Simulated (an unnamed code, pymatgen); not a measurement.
**Indexing a powder pattern**

The list is the powder pattern of one crystalline phase, taken with Co Kα (mean) X-rays, λ = 1.79026 Å. Its formula is RuS3.

Calculated pattern (pymatgen): kinematic powder X-ray diffraction, neutral independent atoms without anomalous dispersion, Lorentz-polarisation factor of an unpolarised beam without monochromator, isotropic B of 0.74 Å² (Ru) and 1.2 Å² (S). Listed are lines of intensity 1 or more between 10° and 130°.

2θ in degrees (relative intensity): 22.239 (100), 31.654 (20), 45.375 (30), 51.091 (38), 56.379 (8.2), 66.113 (17), 70.698 (17), 75.157 (3.5), 83.835 (5.6), 88.108 (7.2), 92.371 (4.1), 100.961 (3.0), 105.338 (11), 109.810 (2.6), 119.188 (11), 124.198 (12), 129.527 (2.0)

Find the lattice, the cell and the symmetry.

Take 1/d² = (2 sin θ/λ)² for each line. The values are whole multiples N of one number, 0.046417 Å⁻², so the metric is cubic with N = h² + k² + l².

| 2θ (°) | 1/d² (Å⁻²) | N | hkl | a = d√N (Å) |
| --- | --- | --- | --- | --- |
| 22.239 | 0.04642 | 1 | 100 | 4.6414 |
| 31.654 | 0.09283 | 2 | 110 | 4.6415 |
| 45.375 | 0.18567 | 4 | 200 | 4.6415 |
| 51.091 | 0.23208 | 5 | 210 | 4.6416 |
| 56.379 | 0.27850 | 6 | 211 | 4.6415 |
| 66.113 | 0.37133 | 8 | 220 | 4.6416 |
| 70.698 | 0.41775 | 9 | 221, 300 | 4.6415 |
| 75.157 | 0.46416 | 10 | 310 | 4.6416 |
| 83.835 | 0.55700 | 12 | 222 | 4.6415 |
| 88.108 | 0.60342 | 13 | 320 | 4.6416 |
| 92.371 | 0.64983 | 14 | 321 | 4.6415 |
| 100.961 | 0.74267 | 16 | 400 | 4.6415 |
| 105.338 | 0.78908 | 17 | 410, 322 | 4.6416 |
| 109.810 | 0.83550 | 18 | 411, 330 | 4.6415 |
| 119.188 | 0.92834 | 20 | 420 | 4.6415 |
| 124.198 | 0.97475 | 21 | 421 | 4.6415 |
| 129.527 | 1.02117 | 22 | 332 | 4.6415 |

Cell: a = 4.6415 Å; volume 100.0 Å³.

In the true structure no condition holds for general hkl: the lattice is primitive. The space group sets no further condition on zones or rows. Absences alone leave P23, Pm-3, P432, P-43m and Pm-3m; intensities must choose among them.

In the model, 1 formula unit of RuS3 fills the cell, 25.0 Å³ a site, density 3.28 g/cm³.

The structure behind the pattern is RuS₃ in Pm-3m (no. 221):

```csv
site,atom,x,y,z
1a,Ru,0,0,0
3d,S,1/2,0,0
```

A made-up structure: cell and coordinates come from a PBE relaxation of a made-up starting structure.

Run times and hardware (RuS3), all on 4 threads of Arm Neoverse V2, shared host:

| program | run | level | atoms | k-mesh | cutoff | wall time |
| --- | --- | --- | --- | --- | --- | --- |
| pymatgen | X-ray powder pattern | – | – | – | – | 1.3 s |
| unnamed code | cell relaxation | PBE | 4 | 6×6×6 | 420 eV | 2.7 s |

[Logs are printed without paths, hosts, clocks, repeated set-up lines and the standing remarks that a program may print on its own settings, such as how far it seeks lower states.]

[A formula made up here can match a known compound.]
